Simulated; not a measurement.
# 1T-NbSTe bilayer (AA) in a perpendicular field, part 2 of 3

What dipole does a perpendicular field induce in the 1T-NbSTe bilayer (AA)? A positive field points along +c.

Plane-wave DFT, r2SCAN-D4, built-in PAW (the session's first sound run).

So far. Step 2 (Relaxing the slab): The lattice constant a goes from 3.724 to 3.539 Å.

### Step 3. Atoms held, field 0

A sawtooth potential applies the field, turning back in the middle of the vacuum. With the dipole correction the typed value is the field outside the slab. The induced dipole is small, so the SCF threshold is tight.

The cell differs from the one that the last finished run ended in (c 50.398 → 27.806 Å).

input.yaml reads:

```yaml
crystal:
  lattice:
    - [3.5394363203, 0.0, 0.0]
    - [-1.7697181602, 3.0652417685, 0.0]
    - [0.0, 0.0, 27.8059311349]
  atoms:
    - { symbol: Te, position: [0.6666666667, 0.3333333333, 0.3236719517], spin: -0.02 }
    - { symbol: Nb, position: [0.0, 0.0, 0.3931487596], spin: 0.24 }
    - { symbol: S, position: [0.3333333333, 0.6666666667, 0.4434158566], spin: 0.02 }
    - { symbol: Te, position: [0.6666666667, 0.3333333333, 0.5567466971], spin: -0.02 }
    - { symbol: Nb, position: [0.0, 0.0, 0.6262170891], spin: 0.2 }
    - { symbol: S, position: [0.3333333333, 0.6666666667, 0.6763280483], spin: 0.01 }
magnetization:
  spin_polarized: true
kpoints:
  mp_grid: { grid: [12, 12, 1] }
  band_path:
    path: [[0, 0, 0], [0.5, 0, 0], [0.33333333, 0.33333333, 0], [0, 0, 0]]
    npoints: 16
hamiltonian:
  xc: r2scan
  dispersion: d4
scf:
  occupations: { method: fermi_dirac, width: 0.02585 }
  convergence: { dr2_threshold: 1.0e-10 }
efield:
  axis: 3
  dipole_correction: true
  ramp_position: 0.97
  ramp_width: 0.06
  amplitude: 0
output:
  dos: { projected: true, e_range: [-6, 5] }
  bader: true
  write_potential: true
  write_density: true
  volumetric_format: npy
  elf: true
```

On the command line:

```sh
dft run input.yaml --threads 4 --pin off --max-ram 12288MiB --backend cpu --events-out ev --progress --plain --runs-dir out
```

Numbers of over 12 decimals in the logs are rounded to 6 here.

Log:

```text
[...]
Crystal: 6 atoms, lattice volume = 301.673 Å³
Basis set: ecut = 500 eV, 7709 PW (Γ), exchange–correlation on 108×108×864 points (64 copies of the dense FFT grid, shifted against one another)
Bands: 43, of which v1, the nominal top of the filled ones, is band 35 counted from 1 (34 counted from 0)
Symmetry: 6 space group operations
k-points: 19 of 144 (time reversal used)
[...]
Starting moments: Σ|m| = 0.51 μB on 6 of 6 sites
[...]
SCF iter   1: F=—  HF=-24931.806040 eV  |F-HF|=—  |Δ(HF+E_count)|=         —  Δρ=1.62e-2 (↑1.62e-2 ↓1.56e-2)  dr2=4.59e0  dr2_τ=4.24e-2  dr2_m=1.70e-3  M=0.358 μB ∫|m|=0.390 μB  β_m=1.00  ethr=3.10e-3  p=-0.000 e·Å  D=-3.58e-10 V/Å  ΔV_dip=0.00 eV  dr2_dipole=4.65e-2  V_vac-E_F(+/−)=5.21/5.21 eV  ⟨swp⟩=10.2  Hψ=7590  notcnv=0
[...]
efield: sawtooth ramp at fractional position 0.9700 (set: `efield.ramp_position`, or a place that a band, a saddle search or an elastic batch's reference lends), width 0.0600; the density the first Hamiltonian is built on has a dipole p = -0.000 e·Å; the dipole correction subtracts the counter field D = -3.58e-10 V/Å, which shifts the + side's vacuum level by +0.00 eV against the − side's; the planar-averaged density in the ramp window peaks in size at 8.3e-8 e/Å³
[...]
SCF iter   2: F=—  HF=-24932.619008 eV  |F-HF|=—  |Δ(HF+E_count)|=   8.13e-1  Δρ=1.04e-2 (↑1.02e-2 ↓1.04e-2)  dr2=1.71e0  dr2_τ=1.08e-2  dr2_m=2.26e-4  M=0.392 μB ∫|m|=0.423 μB  β_m=0.54  ethr=3.10e-3  p=-0.004 e·Å  D=-2.63e-3 V/Å  ΔV_dip=0.07 eV  dr2_dipole=3.42e-2  V_vac-E_F(+/−)=5.04/4.97 eV  ⟨swp⟩=3.0  Hψ=2804  notcnv=0  defer=100  κ⁻¹=1.0e0(r=1)
[...]
SCF iter  38: F=-24934.034310 eV  HF=-24934.034312 eV  |F-HF|=1.65e-6  |Δ(HF+E_count)|=   1.30e-6  Δρ=1.08e-5 (↑1.08e-5 ↓1.06e-5)  dr2=1.08e-7  dr2_τ=3.61e-8  dr2_m=2.97e-7  M=0.686 μB ∫|m|=0.803 μB  ethr=1.67e-10  p=-0.052 e·Å  D=-3.11e-2 V/Å  ΔV_dip=0.86 eV  dr2_dipole=2.08e-9  V_vac-E_F(+/−)=5.33/4.47 eV  ⟨swp⟩=12.1  Hψ=8192  notcnv=0
[...]
iteration 38: the SCF's residuals had fallen too slowly under its mixing. It goes on by minimising its free energy, and can end on another state than longer mixing would; under `scf.algorithm: density_mixing` no SCF does so, but by `scf.convergence.dm_fallback`
SCF iter  39: F=—  HF=-24934.034319 eV  |F-HF|=—  |Δ(HF+E_count)|=   7.41e-6  Δρ=9.49e-6 (↑9.23e-6 ↓9.49e-6)  dr2=9.91e-8  dr2_τ=1.53e-8  dr2_m=2.34e-7  M=0.695 μB ∫|m|=0.815 μB  ethr=1.54e-10  p=-0.052 e·Å  D=-3.11e-2 V/Å  ΔV_dip=0.86 eV  dr2_dipole=1.39e-8  V_vac-E_F(+/−)=5.33/4.47 eV  ⟨swp⟩=4.1  Hψ=11746  notcnv=0
[...]
SCF iter  47: F=-24934.034325 eV  HF=-24934.034325 eV  |F-HF|=6.18e-11  |Δ(HF+E_count)|=  1.46e-11  Δρ=1.71e-8 (↑1.71e-8 ↓8.78e-9)  dr2=4.98e-11  dr2_τ=6.20e-14  dr2_m=6.48e-14  M=0.709 μB ∫|m|=0.831 μB  ethr=1.00e-12  p=-0.052 e·Å  D=-3.12e-2 V/Å  ΔV_dip=0.87 eV  dr2_dipole=1.98e-11  V_vac-E_F(+/−)=5.33/4.47 eV  ⟨swp⟩=1.0  Hψ=3420  notcnv=0
SCF 1 converged in 47 iterations: F = -24934.034325 eV  dr2 = 4.98e-11
[...]
NSCF: frozen V_eff on 49 k-points
efield: sawtooth ramp at fractional position 0.9700 (kept from the solve that this one continues, or follows in the run), width 0.0600; the density the first Hamiltonian is built on has a dipole p = -0.052 e·Å; the dipole correction subtracts the counter field D = -3.12e-2 V/Å, which shifts the + side's vacuum level by +0.87 eV against the − side's; the planar-averaged density in the ramp window peaks in size at 5.0e-8 e/Å³
SCF converged after 47 iterations
Stability not told: the lowest value that the SCF's own minimisation read on its close, 8.5e-2 (residual 2.0e-5), is positive but too near zero to vouch for directions that it does not look along, and a probe of this close gave no reading: no lower mode is shown, and none is ruled out
Magnetization: 0.7087 μB (35.3543 up, 34.6457 down)
Absolute magnetization: 0.8335 μB (∫|ρ↑−ρ↓|, with the PAW one-centre terms)
[...]
Per-site moments (μB) at R_I (Å): [(-0.017640, 1.159997), (0.239261, 1.021260), (0.013697, 1.021260), (-0.018017, 1.159946), (0.201230, 1.020250), (0.012532, 1.020250)]
Free energy (F): -24934.034325 eV
[...]
Internal energy: -24934.025737 eV  (E = F + TS)
E sigma→0 (E₀):  -24934.030031 eV
Entropy (-TS):   -0.008588 eV (-1.431 meV/atom)
Fermi energy:    2.407990 eV
Dipole field:    D = -0.031183 V/Å  (p = -0.051987 e·Å, saw-weighted, corrected)
Work function:   Φ+ = 5.3340 eV   Φ− = 4.4669 eV
Levels:          The Fermi level and band energies are counted from a zero that moves with the ramp; work functions are not
[...]
--- Band table (eV; the first three rows and the last of 38) ---
  k-point 0 ↑: bands = [... 31 lower, 2.1231, 2.1460, 2.1460, 2.6768, 2.9268, 2.9268, 3.0230, 3.0230, ... 4 higher]
  k-point 1 ↑: bands = [... 31 lower, 1.6274, 1.8312, 1.8698, 2.4433, 2.5356, 3.2170, 3.2961, 3.3045, ... 4 higher]
  k-point 2 ↑: bands = [... 31 lower, 0.6934, 1.4367, 1.4884, 2.2301, 2.3006, 3.4062, 3.5681, 3.6564, ... 4 higher]
  k-point 18 ↓: bands = [... 31 lower, -0.8827, -0.6655, -0.5969, 3.4315, 3.5674, 3.7182, 3.7542, 3.7661, ... 4 higher]
--- Bader charges: 6 sites ---
  site symbol  charge [e]  shift [e]    m [muB]
     0     Te     -0.5748     0.0003     0.0017
     1     Nb      1.5191     0.0012     0.3330
     2      S     -1.0030     0.0009     0.0536
     3     Te     -0.5178     0.0003    -0.0048
     4     Nb      1.5360     0.0012     0.2798
     5      S     -0.9595     0.0009     0.0454
  estimated error of the sums over rays = 7.1e-4 e
```

Run time: 7.1 min. Hardware: 4 threads of Arm Neoverse V2, shared host; peak memory 2.1 GiB; 28 min of CPU time.

This step gave:

| Item | Value |
| --- | --- |
| energy at zero smearing | -24934.0300 eV |
| total moment | 0.7087 μB |
| site moments | -0.01764, 0.2393, 0.01370, -0.01802, 0.2012, 0.01253 μB |
| work function, upper face | 5.334 eV |
| work function, lower face | 4.467 eV |
| dipole along the normal | -0.05199 e·Å |
| step between the vacuum levels | 0.8671 eV |

Running mean over a fixed 2.7 Å (it still follows the layers) of the planar mean; the ramp of the sawtooth is left out. Table of electron's electrostatic potential energy less the Fermi level by z:

```tsv
z (Å)	electron's electrostatic potential energy less the Fermi level (eV)
4	4.47
5	4.46
6	4.39
7	3.14
8	0.927
9	-2.31
10	-7.08
11	-9.39
12	-7.50
13	-1.25
14	0.625
15	-0.668
16	-4.99
17	-8.70
18	-9.37
19	-3.58
20	1.79
21	5.01
22	5.32
23	5.33
24	5.33
```

The density of states has structure finer than the step of the table below, so its rows give means over 0.2 eV, whole bins alone (the curve runs from -6 to 1.99 eV). Peaks (eV: height): total -4.98: 17.2, -4.04: 10.1, -3.93: 9.76, -3.79: 17.5, -3.71: 17.8, -2.42: 10.4, 1.80: 9.88; up -5.04: 8.40, -4.04: 7.32, -3.93: 5.26, -3.74: 9.61, -2.47: 6.06, 1.47: 5.74, 1.77: 6.14; down -4.98: 14.2, -4.87: 5.07, -3.96: 5.49, -3.79: 10.6, -3.68: 11.4, -2.42: 7.96, 1.80: 4.85.

Table of density of states by energy, zero at the Fermi level; means over each step; values in states/eV a cell:

```tsv
energy (eV)	total	up	down
-5.8	2.31	1.19	1.11
-5.6	3.05	1.65	1.39
-5.4	5.19	2.83	2.36
-5.2	3.48	1.32	2.16
-5.0	8.10	4.33	3.77
-4.8	6.55	2.91	3.64
-4.6	3.93	1.70	2.23
-4.4	3.53	2.04	1.49
-4.2	5.11	2.73	2.39
-4.0	7.58	3.95	3.62
-3.8	12.6	6.65	5.95
-3.6	9.14	3.21	5.93
-3.4	2.41	1.14	1.27
-3.2	2.19	0.985	1.21
-3.0	2.82	1.58	1.24
-2.8	5.95	3.01	2.94
-2.6	5.10	2.45	2.65
-2.4	5.99	2.99	3.00
-2.2	3.92	1.95	1.97
-2.0	3.92	1.95	1.96
-1.8	3.13	1.59	1.54
-1.6	2.82	1.41	1.41
-1.4	2.77	1.42	1.35
-1.2	2.42	1.16	1.26
-1.0	1.34	0.636	0.705
-0.8	1.43	0.941	0.491
-0.6	1.91	1.29	0.616
-0.4	2.80	1.70	1.10
-0.2	3.89	2.44	1.45
0.0	4.22	2.34	1.89
0.2	4.01	1.14	2.87
0.4	2.63	0.483	2.15
0.6	0.950	0.329	0.621
0.8	2.70	2.19	0.512
1.0	5.20	3.79	1.41
1.2	6.38	3.21	3.17
1.4	7.26	4.01	3.25
1.6	6.36	3.47	2.90
1.8	6.91	3.38	3.53
```

Projected DOS per atom over height of the atomic layer and energy from the Fermi level. Layers: Te Nb S Te Nb S from below.

Values in states/eV, 22 rows by 6 columns, each cell a mean:
```
0.38 2.24 0.17 0.38 2.43 0.18
0.58 2.28 0.28 0.65 2.40 0.31
0.70 1.75 0.32 0.75 1.70 0.35
0.32 0.67 0.14 0.22 0.49 0.12
0.20 0.90 0.18 0.20 0.96 0.19
0.27 1.44 0.32 0.28 1.52 0.36
0.21 1.06 0.27 0.19 0.97 0.27
0.15 0.54 0.13 0.14 0.49 0.13
0.36 0.42 0.10 0.38 0.42 0.11
0.67 0.49 0.18 0.70 0.47 0.21
0.75 0.44 0.26 0.95 0.41 0.38
1.07 0.40 0.45 1.23 0.39 0.55
1.55 0.48 0.69 1.44 0.46 0.62
1.41 0.49 0.58 0.93 0.38 0.48
0.40 0.25 0.36 0.41 0.29 0.49
0.69 1.39 2.15 0.86 1.98 2.89
0.86 1.46 2.35 0.67 1.08 1.61
0.46 0.52 0.67 0.45 0.58 0.89
1.04 0.68 0.96 0.93 0.83 1.41
0.97 0.74 1.29 0.76 0.78 1.17
0.42 0.77 1.23 0.77 0.62 0.60
0.35 0.40 0.46 0.45 0.33 0.27
```
Columns: height of the atomic layer (Å) from 9 to 18.8 (not evenly spaced); rows upwards: energy from the Fermi level (eV) from -5.96 to 1.96.

Projected DOS per atom, spin up over height of the atomic layer and energy from the Fermi level. Layers: Te Nb S Te Nb S from below.

Ten even steps from '0' (0.03 states/eV) to '9' (1.34 states/eV), each cell a mean:
```
070080
190290
271371
130020
010010
051061
041040
020020
010010
210210
210311
311411
512512
512311
101101
246269
259246
122123
323224
324224
124222
111110
```
Columns: height of the atomic layer (Å) from 9 to 18.8 (not evenly spaced); rows upwards: energy from the Fermi level (eV) from -5.96 to 1.96.

Projected DOS per atom, spin down over height of the atomic layer and energy from the Fermi level. Layers: Te Nb S Te Nb S from below.

Ten even steps from '_' (0.03 states/eV) to '@' (1.61 states/eV), each cell a mean:
```
..##__..##__
..**__..**__
..==__..==__
____________
__==____==__
__==____--__
__::____::__
____________
....__....__
::..__::..__
::..__::__..
--__..--__..
==..::==....
==....::__..
..__....__..
::==##::**@@
::==**..::==
..........::
--::--::::==
::::==::::--
....--::....
____....____
```
Columns: height of the atomic layer (Å) from 9 to 18.8 (not evenly spaced); rows upwards: energy from the Fermi level (eV) from -5.96 to 1.96.

Deep bands are left out, so band numbers here count from the lowest band kept and differ from the log's. Electronic bands along the path, in eV, zero at the Fermi level; # counts the bands kept:

```tsv
point	up #11	up #12	up #13	up #14	down #10	down #11	down #12	down #14
Γ	-0.26	-0.26	0.27	0.52	0.09	0.13	0.13	0.51
halfway	-1.20	-1.14	-0.51	-0.42	-1.84	-1.07	-1.00	-0.11
M	-1.24	-1.10	-0.97	-0.85	-2.42	-1.22	-1.09	-0.55
halfway	-2.75	-2.55	-0.13	0.14	-2.76	-2.71	-2.51	0.41
K	-3.12	-3.06	0.73	0.84	-3.29	-3.07	-3.00	1.16
halfway	-1.93	-1.79	-0.18	-0.01	-2.24	-1.86	-1.72	0.30
Γ	-0.26	-0.26	0.27	0.52	0.09	0.13	0.13	0.51
```

Spin density in the ca plane at fractional y = 0.000, with atoms of Nb within 0.2 Å of it.

Ten even steps from '0' (-0.004 e/Å³) to '9' (0.078 e/Å³), each cell a mean:
```
00000000000000001377767421000000001366656421
00000000000000001235763210000000001134653210
00000000000000000112321100000000000012221100
00000000000000000001110000000000000001110000
00000000000000000001110000000000000001110000
00000000000000000011211000000000000011111000
00000000000000000123542110000000000123432110
00000000000000001256875321000000001245754310
00000000000000001499769521000000001487657421
```
Columns run along c (16.0 Å, from fractional 0.13 to 0.71 of the cell), rows up along a (3.5 Å). Atoms in or near the plane, at fractional coordinates: Nb at (0.39, 0.00), Nb at (0.63, 0.00).

Electrostatic potential energy in the ca plane at fractional y = 0.000, with atoms of Nb within 0.2 Å of it. With pseudopotentials it is smooth inside the atoms' cores, unlike the true potential.

Ten even steps from '0' (-61 eV) to '9' (7 eV), each cell a mean:
```
99999999999999999999997200058999999999986100
99999999999999999999998632478999999999998522
99999999999999999998899877889999999998898877
99999999999999999987789999999999999987789999
99999999999999999987789999998899999987789999
99999999999999999988889988899999999988889888
99999999999999999999998765689999999999998755
99999999999999999999997400268999999999987300
99999999999999999999997200048999999999985000
```
Columns run along c (16.0 Å, from fractional 0.07 to 0.65 of the cell; values clipped at the 3rd and 97th percentile), rows up along a (3.5 Å). Atoms in or near the plane, at fractional coordinates: Nb at (0.39, 0.00), Nb at (0.63, 0.00).

ELF in the ca plane at fractional y = 0.000, with atoms of Nb within 0.2 Å of it. It is the smooth field of the valence electrons, not physical close to the nuclei.

Ten even steps from '0' (0.00) to '9' (0.77), each cell a mean:
```
00000000000000000012323886961110000012324977
00000000000000001345653589733431001345643688
00000000000000135777775222247874003777774222
00000000000001368987677522589996115876677423
00000000000001479986677633689996116876677534
00000000000000257887777311369985114877776312
00000000000000013566764355435652002567763355
00000000000000000123433799942220000124433899
00000000000000000001213863971110000011214944
```
Columns run along c (16.0 Å, from fractional 0.07 to 0.65 of the cell), rows up along a (3.5 Å). Atoms in or near the plane, at fractional coordinates: Nb at (0.39, 0.00), Nb at (0.63, 0.00).

The work function of the upper face is 5.33 eV.

### Step 4. Single point, field 0.1 V/Å

Changes to input.yaml since step 3:

```diff
@@ -28,8 +28,6 @@
   dipole_correction: true
-  ramp_position: 0.97
-  ramp_width: 0.06
-  amplitude: 0
+  ramp_position: 0.955
+  ramp_width: 0.078
+  amplitude: 0.1
 output:
-  dos: { projected: true, e_range: [-6, 5] }
-  bader: true
   write_potential: true
@@ -37,2 +35 @@
   volumetric_format: npy
-  elf: true
```

Log:

```text
[...]
Crystal: 6 atoms, lattice volume = 301.673 Å³
Basis set: ecut = 500 eV, 7709 PW (Γ), exchange–correlation on 108×108×864 points (64 copies of the dense FFT grid, shifted against one another)
Bands: 43, of which v1, the nominal top of the filled ones, is band 35 counted from 1 (34 counted from 0)
Symmetry: 6 space group operations
[...]
k-point 1 ↑: bands = [... 31 lower, 1.6354, 1.8355, 1.8789, 2.4523, 2.5447, 3.2199, 3.3018, 3.3119, ... 4 higher]
  k-point 2 ↑: bands = [... 31 lower, 0.6953, 1.4406, 1.4951, 2.2373, 2.3119, 3.4116, 3.5716, 3.6634, ... 4 higher]
  k-point 18 ↓: bands = [... 31 lower, -0.8723, -0.6711, -0.5960, 3.4299, 3.5652, 3.7132, 3.7528, 3.7635, ... 4 higher]
[key lines of the parts left out:]
SCF converged after 36 iterations
Magnetization: 0.6910 μB (35.3455 up, 34.6545 down)
Free energy (F): -24934.032741 eV
Fermi energy:    2.414926 eV
Dipole field:    D = 0.012183 V/Å  (p = 0.020311 e·Å, saw-weighted, corrected)
```

The job ended after 1.8 min (4 threads; peak memory 1.6 GiB; 7 min of CPU time).

The dipole is 0.0203 e·Å, 0.0723 e·Å from its value without field.

### Step 5. Single point, field -0.1 V/Å

Changes to input.yaml since step 4:

```diff
@@ -30,3 +30,3 @@
   ramp_width: 0.078
-  amplitude: 0.1
+  amplitude: -0.1
 output:
```

Log:

```text
[...]
Crystal: 6 atoms, lattice volume = 301.673 Å³
Basis set: ecut = 500 eV, 7709 PW (Γ), exchange–correlation on 108×108×864 points (64 copies of the dense FFT grid, shifted against one another)
Bands: 43, of which v1, the nominal top of the filled ones, is band 35 counted from 1 (34 counted from 0)
Symmetry: 6 space group operations
[...]
k-point 1 ↑: bands = [... 31 lower, 1.6292, 1.8360, 1.8706, 2.4427, 2.5366, 3.2237, 3.3001, 3.3062, ... 4 higher]
  k-point 2 ↑: bands = [... 31 lower, 0.7012, 1.4419, 1.4915, 2.2313, 2.2993, 3.4099, 3.5739, 3.6592, ... 4 higher]
  k-point 18 ↓: bands = [... 31 lower, -0.8830, -0.6503, -0.5878, 3.4432, 3.5796, 3.7331, 3.7659, 3.7788, ... 4 higher]
[key lines of the parts left out:]
SCF converged after 65 iterations
Magnetization: 0.7286 μB (35.3643 up, 34.6357 down)
Free energy (F): -24934.043136 eV
Fermi energy:    2.410928 eV
Dipole field:    D = -0.074533 V/Å  (p = -0.124258 e·Å, saw-weighted, corrected)
```

Wall time 7.3 min (4 threads); peak memory 2.1 GiB.

The dipole is -0.124 e·Å, -0.0723 e·Å from its value without field.

### Step 6. Atoms held, field 0.2 V/Å

Changes to input.yaml since step 5:

```diff
@@ -30,3 +30,3 @@
   ramp_width: 0.078
-  amplitude: -0.1
+  amplitude: 0.2
 output:
```

Log:

```text
[...]
Crystal: 6 atoms, lattice volume = 301.673 Å³
Basis set: ecut = 500 eV, 7709 PW (Γ), exchange–correlation on 108×108×864 points (64 copies of the dense FFT grid, shifted against one another)
Bands: 43, of which v1, the nominal top of the filled ones, is band 35 counted from 1 (34 counted from 0)
Symmetry: 6 space group operations
[...]
k-point 1 ↑: bands = [... 31 lower, 1.6377, 1.8336, 1.8824, 2.4546, 2.5486, 3.2167, 3.3018, 3.3131, ... 4 higher]
  k-point 2 ↑: bands = [... 31 lower, 0.6914, 1.4384, 1.4962, 2.2379, 2.3181, 3.4106, 3.5690, 3.6647, ... 4 higher]
  k-point 18 ↓: bands = [... 31 lower, -0.8677, -0.6827, -0.6008, 3.4224, 3.5572, 3.7019, 3.7457, 3.7551, ... 4 higher]
[key lines of the parts left out:]
SCF converged after 38 iterations
Magnetization: 0.6739 μB (35.3369 up, 34.6631 down)
Free energy (F): -24934.038389 eV
Fermi energy:    2.416206 eV
Dipole field:    D = 0.055577 V/Å  (p = 0.092656 e·Å, saw-weighted, corrected)
```

The job ended after 1.9 min (4 threads; peak memory 1.6 GiB).

The dipole is 0.0927 e·Å, 0.145 e·Å from its value without field.

### Step 7. Atoms held, field -0.2 V/Å

Changes to input.yaml since step 6:

```diff
@@ -30,3 +30,3 @@
   ramp_width: 0.078
-  amplitude: 0.2
+  amplitude: -0.2
 output:
```

Log:

```text
[...]
Crystal: 6 atoms, lattice volume = 301.673 Å³
Basis set: ecut = 500 eV, 7709 PW (Γ), exchange–correlation on 108×108×864 points (64 copies of the dense FFT grid, shifted against one another)
Bands: 43, of which v1, the nominal top of the filled ones, is band 35 counted from 1 (34 counted from 0)
Symmetry: 6 space group operations
[...]
k-point 1 ↑: bands = [... 31 lower, 1.6246, 1.8335, 1.8651, 2.4342, 2.5316, 3.2240, 3.2981, 3.3010, ... 4 higher]
  k-point 2 ↑: bands = [... 31 lower, 0.7030, 1.4403, 1.4883, 2.2246, 2.2921, 3.4065, 3.5731, 3.6558, ... 4 higher]
  k-point 18 ↓: bands = [... 31 lower, -0.8885, -0.6412, -0.5841, 3.4499, 3.5871, 3.7426, 3.7729, 3.7869, ... 4 higher]
[key lines of the parts left out:]
SCF converged after 58 iterations
Magnetization: 0.7538 μB (35.3769 up, 34.6231 down)
Free energy (F): -24934.059175 eV
Fermi energy:    2.408023 eV
Dipole field:    D = -0.117891 V/Å  (p = -0.196542 e·Å, saw-weighted, corrected)
```

It took 2.6 min on 4 threads; peak memory 1.6 GiB.

The dipole is -0.197 e·Å, -0.145 e·Å from its value without field.

[end of part 2 of 3]

[Logs are printed without paths, hosts, clocks, repeated set-up lines and the standing remarks that a program may print on its own settings, such as how far it seeks lower states.]

[Hosts, paths, dates, database ids (printed as entryN), source tags and the programs' standing remarks are cut or masked in the printed files.]

[Maps of the electrostatic potential energy from the program leave out the sawtooth potential of an applied field or a dipole correction, so their vacuum need not be flat; planar profiles and work functions include it.]

[The density of states shown here was stored with 400 of the rows of the run's finer table, so its peaks can read low, often by over a quarter, or be missed, and its means over a window can be off by a tenth or more.]
